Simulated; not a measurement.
**1T-NiTe2 monolayer in a perpendicular field**

What dipole does a perpendicular field induce in the 1T-NiTe2 monolayer? A positive field points along +c.

Main program and level: unnamed code; plane-wave DFT, PBE-D3(BJ), built-in PAW.

## Step 1: The structure

The cell holds 3 atoms: 2 Te and 1 Ni. Cell: a = 3.780 Å, b = 3.780 Å, c = 36.004 Å, α = 90.0°, β = 90.0°, γ = 120.0°. Vacuum lies along c.

## Step 2: Relaxation

The starting cell is a guess, so the in-plane lattice and the atoms are relaxed first, with the slab cut off from its images along the normal.

Input file input.yaml:

```yaml
crystal:
  lattice:
    - [3.78, 0.0, 0.0]
    - [-1.89, 3.2735760263, 0.0]
    - [0.0, 0.0, 36.0039616611]
  atoms:
    - { symbol: Te, position: [0.6666666667, 0.3333333333, 0.4652265814] }
    - { symbol: Ni, position: [0.0, 0.0, 0.5] }
    - { symbol: Te, position: [0.3333333333, 0.6666666667, 0.5347734186] }
  periodic: [true, true, false]
kpoints:
  mp_grid: { grid: [12, 12, 1] }
hamiltonian:
  xc: pbe
  dispersion: d3bj
scf:
  occupations: { method: fermi_dirac, width: 0.05 }
  convergence: { dr2_threshold: 1.0e-09 }
relax:
  f_tol: 0.004
  max_steps: 90
  cell: {}
output:
  write_potential: true
  write_density: true
  volumetric_format: npy
```

The run is started by

```sh
dft run input.yaml --threads 2 --pin off --max-ram 3072MiB --backend cpu --events-out ev --progress --plain --runs-dir out
```

Numbers of over 12 decimals in the logs are rounded to 6 here.

Log:

```text
Warning: relax.cell: scf.convergence.dr2_threshold = 1e-9 eV is looser than the 1.91878355631e-10 eV advised for a relaxation that steers and ends on the stress (1e-10 eV for each atom of the cell: 3, times the square of relax.cell.stress_2d_tol = 0.05 N/m over 12.5 Å (the atoms' height at the walk's start and 5 Å past either face), 3.999e-2 GPa, over a crystal's default 0.05). What an SCF threshold leaves in a stress goes as its square root, and in the free energy as the threshold itself, and one threshold admits the most on a small cell: [figures from the program's tests cut] Set scf.convergence.dr2_threshold to 1.91878355631e-10 eV or tighter. [rest of the remark cut]
Engine: dft, aarch64-unknown-linux-gnu
Pseudopotentials: kind: paw
Pseudopotential: Te, paw, valence charge 16, recommended cutoff 420 eV (normal), Te.paw
Pseudopotential: Ni, paw, valence charge 18, recommended cutoff 420 eV (normal), Ni.paw
Functional definition: PBE
  parameter kappa = 0.804
  parameter beta = 0.066725
  exchange = pbe_x(kappa = kappa, mu = beta*pi^2/3)
  correlation = pbe_c(beta = beta)
Crystal: 3 atoms, lattice volume = 445.517 Å³
Basis set: ecut = 420 eV, 8749 PW (Γ), exchange–correlation on 54×54×486 points (8 copies of the dense FFT grid, shifted against one another)
Bands: 30, of which v1, the nominal top of the filled ones, is band 25 counted from 1 (24 counted from 0)
Symmetry: 12 space group operations
Space group: P-3m1 (ITA 164), of the structure as read, at distance tolerance 7.6e-5 Å
k-points: 19 of 144
Non-local potential: Te, projectors of the file, l = 0: 2, l = 1: 2, l = 2: 2, l = 3: 2
Non-local potential: Ni, projectors of the file, l = 0: 3, l = 1: 2, l = 2: 3, l = 3: 1
PAW form: soft (Blöchl's): semilocal exchange-correlation on the pseudo side does not see the compensation charge
PAW one-centre angular grid: Te, 590 points (default); XC on 64 Gauss nodes
PAW one-centre angular grid: Ni, 590 points (default); XC on 64 Gauss nodes
Initial density: superposition of atomic densities (neutral atoms: chi_scale 0, normalization atom), corrected by the library's trained network
Initial wavefunctions: pseudopotential atomic-orbital guess
Functional: x = pbe(κ = 0.804, μ = 0.219515), c = pbe(β = 0.066725)
SCF iter   1: F=—  HF=-19800.934823 eV  |F-HF|=—  |Δ(HF+E_count)|=         —  Δρ=3.25e-3  dr2=3.93e-2  ethr=1.77e-3  ⟨swp⟩=16.3  Hψ=4077  notcnv=0
preconditioner: auto → LDOS  [insulator: Δε(μ)=0.165 eV  Ē_g=7.903 eV  σ=0.050 eV  W_gap=0.60  n_scr=20 (ndim 8)  ℏωp=8.3 eV  f_vac=0.813  D(μ)=0.77/eV (n_scr^D=6)  ε∞_Penn≈2.1  β→1.0]
SCF iter   2: F=—  HF=-19800.938465 eV  |F-HF|=—  |Δ(HF+E_count)|=   3.64e-3  Δρ=6.46e-3  dr2=1.46e-1  ethr=7.87e-5  ⟨swp⟩=4.2  Hψ=1624  notcnv=0  defer=1
SCF iter   3: F=—  HF=-19800.928702 eV  |F-HF|=—  |Δ(HF+E_count)|=   9.76e-3  Δρ=1.65e-3  dr2=8.15e-3  ethr=7.87e-5  ⟨swp⟩=3.2  Hψ=977  notcnv=0  defer=1
SCF iter   4: F=—  HF=-19800.927999 eV  |F-HF|=—  |Δ(HF+E_count)|=   7.03e-4  Δρ=2.12e-4  dr2=2.75e-4  ethr=1.63e-5  ⟨swp⟩=3.1  Hψ=945  notcnv=0  defer=1
SCF iter   5: F=—  HF=-19800.927962 eV  |F-HF|=—  |Δ(HF+E_count)|=   3.68e-5  Δρ=1.05e-4  dr2=3.04e-5  ethr=5.50e-7  ⟨swp⟩=2.9  Hψ=908  notcnv=0  defer=1
SCF iter   6: F=—  HF=-19800.927939 eV  |F-HF|=—  |Δ(HF+E_count)|=   2.27e-5  Δρ=4.67e-5  dr2=7.20e-6  ethr=6.08e-8  ⟨swp⟩=3.7  Hψ=1206  notcnv=0  defer=1
SCF iter   7: F=—  HF=-19800.927943 eV  |F-HF|=—  |Δ(HF+E_count)|=   3.44e-6  Δρ=1.59e-5  dr2=8.49e-7  ethr=1.44e-8  ⟨swp⟩=2.0  Hψ=668  notcnv=0  defer=1
SCF iter   8: F=—  HF=-19800.928025 eV  |F-HF|=—  |Δ(HF+E_count)|=   8.28e-5  Δρ=3.20e-6  dr2=3.24e-8  ethr=1.70e-9  ⟨swp⟩=2.1  Hψ=825  notcnv=0  defer=1
SCF iter   9: F=-19800.928025 eV  HF=-19800.928025 eV  |F-HF|=3.14e-9  |Δ(HF+E_count)|=  5.06e-10  Δρ=1.55e-7  dr2=7.32e-11  ethr=2.00e-12  ⟨swp⟩=11.2  Hψ=4939  notcnv=0
SCF 1 converged in 9 iterations: F = -19800.928025 eV  dr2 = 7.32e-11
  greatest PAW one-centre occupation: 1.000 electrons in one spin orbital (limit 2), on the Ni atom at site 1 (counted from 0), in its partial waves of l = 1
relax step   1: F+E_penalty+E_count = -19800.92802531 eV  Δ(F+E_penalty+E_count) = +0.000e0 eV  max|allowed force component| = 9.849e-1 eV/Å  Δτ_max = 0.0000 Å  P = +2.027 N/m  Ω = 445.517 Å³  fix = [c, alpha, beta]  reactions: c +0.000 N/m  (9 SCF iters, accepted)
Crystal: 3 atoms, lattice volume = 437.729 Å³
Basis set: ecut = 420 eV, 8617 PW (Γ), exchange–correlation on 54×54×486 points (8 copies of the dense FFT grid, shifted against one another)
Initial density: handed on by an earlier stage of this run
Initial wavefunctions: those handed on with the density
iter 1 solved again at ethr=8.64e-5 eV; its pass at ethr=3.10e-3 eV (dr2=4.32e-2 eV) is discarded
SCF iter   1: F=—  HF=-19801.003220 eV  |F-HF|=—  |Δ(HF+E_count)|=         —  Δρ=4.68e-3  dr2=4.39e-2  ethr=8.64e-5  ⟨swp⟩=2.9  Hψ=4384  notcnv=0
preconditioner: auto → LDOS  [metal: Δε(μ)=0.054 eV  Ē_g=7.521 eV  σ=0.050 eV  W_gap=0.25  n_scr=20 (ndim 8)  ℏωp=8.3 eV  f_vac=0.800  D(μ)=2.57/eV (n_scr^D=10)  β→1.0]
SCF iter   2: F=—  HF=-19800.999542 eV  |F-HF|=—  |Δ(HF+E_count)|=   3.68e-3  Δρ=1.84e-3  dr2=8.28e-3  ethr=8.64e-5  ⟨swp⟩=3.6  Hψ=1277  notcnv=0
SCF iter   3: F=—  HF=-19800.998918 eV  |F-HF|=—  |Δ(HF+E_count)|=   6.24e-4  Δρ=1.58e-3  dr2=7.77e-3  ethr=1.66e-5  ⟨swp⟩=3.0  Hψ=1306  notcnv=0
SCF iter   4: F=—  HF=-19800.998904 eV  |F-HF|=—  |Δ(HF+E_count)|=   1.38e-5  Δρ=4.13e-4  dr2=6.52e-4  ethr=1.55e-5  ⟨swp⟩=2.8  Hψ=836  notcnv=0
SCF iter   5: F=—  HF=-19800.998820 eV  |F-HF|=—  |Δ(HF+E_count)|=   8.45e-5  Δρ=3.25e-4  dr2=2.91e-4  ethr=1.30e-6  ⟨swp⟩=3.6  Hψ=1257  notcnv=0
SCF iter   6: F=—  HF=-19800.998775 eV  |F-HF|=—  |Δ(HF+E_count)|=   4.44e-5  Δρ=3.83e-5  dr2=6.24e-6  ethr=5.81e-7  ⟨swp⟩=2.3  Hψ=805  notcnv=0
SCF iter   7: F=—  HF=-19800.998804 eV  |F-HF|=—  |Δ(HF+E_count)|=   2.88e-5  Δρ=2.15e-5  dr2=1.74e-6  ethr=1.25e-8  ⟨swp⟩=3.4  Hψ=1317  notcnv=0
SCF iter   8: F=—  HF=-19800.998893 eV  |F-HF|=—  |Δ(HF+E_count)|=   8.94e-5  Δρ=2.46e-5  dr2=1.90e-6  ethr=3.48e-9  ⟨swp⟩=2.3  Hψ=793  notcnv=0
SCF iter   9: F=—  HF=-19800.998893 eV  |F-HF|=—  |Δ(HF+E_count)|=   6.88e-8  Δρ=6.93e-6  dr2=1.42e-7  ethr=3.48e-9  ⟨swp⟩=1.7  Hψ=675  notcnv=0  defer=1
SCF iter  10: F=—  HF=-19800.998894 eV  |F-HF|=—  |Δ(HF+E_count)|=   4.00e-7  Δρ=7.11e-7  dr2=1.04e-9  ethr=2.83e-10  ⟨swp⟩=2.9  Hψ=853  notcnv=0  defer=1
SCF iter  11: F=-19800.998894 eV  HF=-19800.998894 eV  |F-HF|=1.39e-9  |Δ(HF+E_count)|=   1.65e-7  Δρ=3.98e-7  dr2=5.23e-10  ethr=2.00e-12  ⟨swp⟩=12.1  Hψ=4389  notcnv=0
[...]
relax step   5: F+E_penalty+E_count = -19801.03930498 eV  Δ(F+E_penalty+E_count) = -2.819e-4 eV  max|allowed force component| = 1.074e-2 eV/Å  Δτ_max = 0.0049 Å  P = -0.065 N/m  Ω = 430.295 Å³  energy of the carried Pulay correction = +5.383e-4 eV  fix = [c, alpha, beta]  reactions: c -0.000 N/m  (9 SCF iters, accepted)
[...]
relax step   6: F+E_penalty+E_count = -19801.04010618 eV  Δ(F+E_penalty+E_count) = -8.012e-4 eV  max|allowed force component| = 2.535e-3 eV/Å  Δτ_max = 0.0171 Å  P = -0.059 N/m  Ω = 425.920 Å³  energy of the carried Pulay correction = +6.964e-4 eV  fix = [c, alpha, beta]  reactions: c -0.000 N/m  (8 SCF iters, accepted)
[...]
relax step   7: F+E_penalty+E_count = -19801.04087888 eV  Δ(F+E_penalty+E_count) = -7.727e-4 eV  max|allowed force component| = 5.715e-3 eV/Å  Δτ_max = 0.0284 Å  P = +0.016 N/m  Ω = 418.359 Å³  energy of the carried Pulay correction = +9.736e-4 eV  fix = [c, alpha, beta]  reactions: c +0.000 N/m  (9 SCF iters, accepted)
[...]
relax step   8: F+E_penalty+E_count = -19801.04077819 eV  Δ(F+E_penalty+E_count) = +1.007e-4 eV  max|allowed force component| = 3.808e-3 eV/Å  Δτ_max = 0.0106 Å  P = -0.018 N/m  Ω = 421.100 Å³  energy of the carried Pulay correction = +8.726e-4 eV  fix = [c, alpha, beta]  reactions: c -0.000 N/m  (8 SCF iters, accepted)
[...]
relax step   9: F+E_penalty+E_count = -19801.04086907 eV  Δ(F+E_penalty+E_count) = -9.088e-5 eV  max|allowed force component| = 5.438e-4 eV/Å  Δτ_max = 0.0048 Å  P = -0.003 N/m  Ω = 419.847 Å³  energy of the carried Pulay correction = +9.186e-4 eV  fix = [c, alpha, beta]  reactions: c -0.000 N/m  (7 SCF iters, accepted)
Basis set: ecut = 420 eV, 8209 PW (Γ), exchange–correlation on 50×50×486 points (8 copies of the dense FFT grid, shifted against one another)
Initial wavefunctions: pseudopotential atomic-orbital guess (no wavefunctions were taken with the density)
iter 1 solved again at ethr=2.43e-6 eV; its pass at ethr=3.10e-3 eV (dr2=1.22e-3 eV) is discarded
SCF iter   1: F=—  HF=-19801.039877 eV  |F-HF|=—  |Δ(HF+E_count)|=         —  Δρ=2.65e-5  dr2=5.00e-7  ethr=2.43e-6  ⟨swp⟩=5.1  Hψ=5928  notcnv=0
eigensolver tolerance schedule: the retry pair's looser diagonalisation over-reported the residual by 2430.16 of it (diagonalisation noise at an unbounded share of the residual, at the tolerance the schedule requests for it); recorded, not acted on — ethr = c·dr2/N_el stays at c = 1.0e-1
preconditioner: auto → LDOS  [metal: Δε(μ)=0.065 eV  Ē_g=7.740 eV  σ=0.050 eV  W_gap=0.31  n_scr=20 (ndim 8)  ℏωp=8.5 eV  f_vac=0.801  D(μ)=2.39/eV (n_scr^D=10)  β→1.0]
SCF iter   2: F=—  HF=-19801.039961 eV  |F-HF|=—  |Δ(HF+E_count)|=   8.38e-5  Δρ=1.55e-4  dr2=7.38e-5  ethr=1.00e-9  ⟨swp⟩=5.4  Hψ=2001  notcnv=0
SCF iter   3: F=—  HF=-19801.039947 eV  |F-HF|=—  |Δ(HF+E_count)|=   1.35e-5  Δρ=5.04e-5  dr2=1.15e-5  ethr=1.00e-9  ⟨swp⟩=3.6  Hψ=1234  notcnv=0
SCF iter   4: F=—  HF=-19801.039953 eV  |F-HF|=—  |Δ(HF+E_count)|=   5.91e-6  Δρ=4.94e-5  dr2=6.34e-6  ethr=1.00e-9  ⟨swp⟩=3.3  Hψ=1284  notcnv=0
SCF iter   5: F=—  HF=-19801.039953 eV  |F-HF|=—  |Δ(HF+E_count)|=   5.11e-7  Δρ=4.13e-6  dr2=9.15e-8  ethr=1.00e-9  ⟨swp⟩=3.1  Hψ=1263  notcnv=0
SCF iter   6: F=—  HF=-19801.039954 eV  |F-HF|=—  |Δ(HF+E_count)|=   1.01e-6  Δρ=7.72e-7  dr2=1.48e-9  ethr=1.83e-10  ⟨swp⟩=3.6  Hψ=1198  notcnv=0
SCF iter   7: F=-19801.039954 eV  HF=-19801.039954 eV  |F-HF|=1.32e-8  |Δ(HF+E_count)|=   3.10e-7  Δρ=2.08e-7  dr2=2.29e-10  ethr=2.00e-12  ⟨swp⟩=18.4  Hψ=4772  notcnv=0
SCF 10 converged in 7 iterations: F = -19801.039954 eV  dr2 = 2.29e-10
relax step  10: F+E_penalty+E_count = -19801.03995397 eV  Δ(F+E_penalty+E_count) = +9.151e-4 eV  max|allowed force component| = 5.888e-4 eV/Å  Δτ_max = 0.0000 Å  P = -0.002 N/m  Ω = 419.847 Å³  fix = [c, alpha, beta]  reactions: c -0.000 N/m  stress off target by 2.15e-3 N/m on what of the cell is left free  SCF on the basis re-selected at this cell (its energy is not comparable with the rows above)  (7 SCF iters)
basis re-selected at this cell: Δ(F+E_penalty+E_count) = +9.151e-4 eV, ΔP = +0.001 N/m vs the last step (what re-selecting the basis moved, of the pressure what is left beyond the Pulay correction that the steps carried, after the strain that the cell walked since its last selection, with what the two solves' SCF thresholds leave and, on support functions, any second-order correction that the steps lacked; it is no measure of the basis error at this ecutwfc). The dense FFT grid was sized anew with the basis: this SCF ran on 25×25×243 points, the steps before it on 27×27×243, so part of this shift can come from that change (see relax.cell in the input reference). [rest of the remark cut]
WARN: The input density's exchange-correlation potential varies sharply where the density is thin. Do not read a vacuum level from v_tot or v_xc, or from such a field of the output density. On a cell that repeats whose density bears no net charge and no dipole along the vacuum's axis use v_es (v_loc + v_h of the components); under efield.dipole_correction with no amplitude use v_es + v_field, which holds any external [...]
SCF converged after 7 iterations
Free energy (F): -19801.039954 eV
Harris-Foulkes:  -19801.039954 eV  (|F-HF|=1.32e-8)
Internal energy: -19801.021143 eV  (E = F + TS)
E sigma→0 (E₀):  -19801.030549 eV
Entropy (-TS):   -0.018811 eV (-6.270 meV/atom)
Fermi energy:    -4.476370 eV
--- Per-component energies (eV) ---
  E_band       = -1658.335840
  E_kinetic    = 645.376420
  E_local      = -153449.529135  (includes V_loc(G=0)·N_el)
  E_nonlocal   = 16.366455
  E_hartree    = 76367.921909
  E_xc         = -333.452724
  E_vxc        = -317.727015  (∫ρ·V_xc dr)
  E_paw        = -10956.368207  (= ΣΔE_a)
  E_vpaw       = -1288.668808  (= ΣTr[D̂ρ^β])
  E_aug_tail   = 0.000051  (compensation charges beyond the density's cutoff)
  E_ewald      = 67909.643708
  E_disp       = -0.979620  (pairwise vdW)
  E_smearing   = -0.018811  (= −TS)
  E_closure    = -0.000000  (closes the sum)
  Σ components = -19801.039954   (vs F -19801.039954, Δ=0.00e0)
--- Forces (eV/Å), atoms counted from 1 ---
  atom   1  Te     0.00000000    -0.00000000    -0.00058885
  atom   2  Ni     0.00000000     0.00000000     0.00000000
  atom   3  Te    -0.00000000     0.00000000     0.00058885
  max |Σ_I F_I| component: 2.17e-19 eV/Å
--- 2D stress c σ (N/m, compression-positive) ---
       -0.002153      -0.000000      -0.000000
       -0.000000      -0.002153       0.000000
       -0.000000       0.000000      -0.000000
  P = ½ c Tr σ = -0.0022 N/m
--- Band table (eV; the first three rows and the last of 19) ---
  k-point 0: bands = [... 21 lower, -6.3947, -5.6438, -3.6952, -3.6952, -2.5613, -2.5613, -0.7474, -0.3824, ... 1 higher]
  k-point 1: bands = [... 21 lower, -6.4331, -5.5153, -4.2772, -3.8975, -3.0838, -2.6124, -0.6213, -0.2901, ... 1 higher]
  k-point 2: bands = [... 21 lower, -6.5585, -5.3429, -5.1969, -4.3851, -4.0086, -2.7414, -0.3107, -0.0433, ... 1 higher]
  k-point 18: bands = [... 21 lower, -7.4323, -6.7133, -6.1514, -6.1514, -4.2790, -4.2790, -0.3037, 1.7354, ... 1 higher]
  the weakly bound empty levels are not read free of the cell's end (no_gap_told)
--- Relaxed structure (9 steps of the walk, 9 accepted, 1 SCFs on fresh bases) ---
  F+E_penalty+E_count = -19801.03995397 eV   max|allowed force component| = 5.888e-4 eV/Å   (the final SCF, on the basis selected at the relaxed cell)
  cell:  # Å, volume = 419.8471 Å³
    - [3.669485, 0.0, 0]
    - [-1.834742, 3.177867, 0]
    - [0, 0, 36.0039616611]
  atoms:
    - { symbol: Te, position: [0.666667, 0.333333, 0.460153] }
    - { symbol: Ni, position: [0, 0, 0.5] }
    - { symbol: Te, position: [0.333333, 0.666667, 0.539847] }
```

The job ended after 2.6 min (2 threads of Arm Neoverse N1, shared host; peak memory 0.75 GiB; 5.1 min of CPU time).

This run has no spin polarisation, although Ni can carry a moment.

Relaxation path:

```tsv
step	energy less that of the first step (eV)	largest force component (eV/Å)	volume (Å³)
1	0.0000	0.9849	445.52
2	-0.0709	0.4840	437.73
3	-0.1082	0.1229	433.68
4	-0.1110	0.0230	431.25
5	-0.1113	0.0107	430.29
6	-0.1121	0.0025	425.92
7	-0.1129	0.0057	418.36
8	-0.1128	0.0038	421.10
9	-0.1128	0.0005	419.85
10*	-0.1119	0.0006	419.85
```

Relaxation steps marked * repeat the geometry before them on a plane-wave basis chosen anew for their cell, so energy and pressure can jump there.

Forces are held to the 12 operations that the run works with; a distortion that breaks them can't arise in this run.

```tsv
cell as run	before	after	change
a (Å)	3.780	3.669	-2.9 %
b (Å)	3.780	3.669	-2.9 %
```

The atoms that moved most (Å, along periodic axes as changes of fractional coordinates times the final cell, across vacuum about the mean position):

```tsv
atom	dx	dy	dz	length
Te3	0.000	0.000	0.183	0.183
Te1	0.000	0.000	-0.183	0.183
```

Final coordinates:

```xyz
3
Lattice="3.6695 0.0000 0.0000 -1.8347 3.1779 0.0000 0.0000 0.0000 36.0040" Properties=species:S:1:pos:R:3
Te    1.8347    1.0593   16.5673
Ni    0.0000    0.0000   18.0020
Te    0.0000    2.1186   19.4366
```

Numbers from this step:

```
energy at zero smearing : -19801.0305 eV
```

The lattice constant a goes from 3.780 to 3.669 Å.

[end of part 1 of 2]

[Logs are printed without paths, hosts, clocks, repeated set-up lines and the standing remarks that a program may print on its own settings, such as how far it seeks lower states.]

[Hosts, paths, dates, database ids (printed as entryN), source tags and the programs' standing remarks are cut or masked in the printed files.]

[Maps of the electrostatic potential energy from the program leave out the sawtooth potential of an applied field or a dipole correction, so their vacuum need not be flat; planar profiles and work functions include it.]
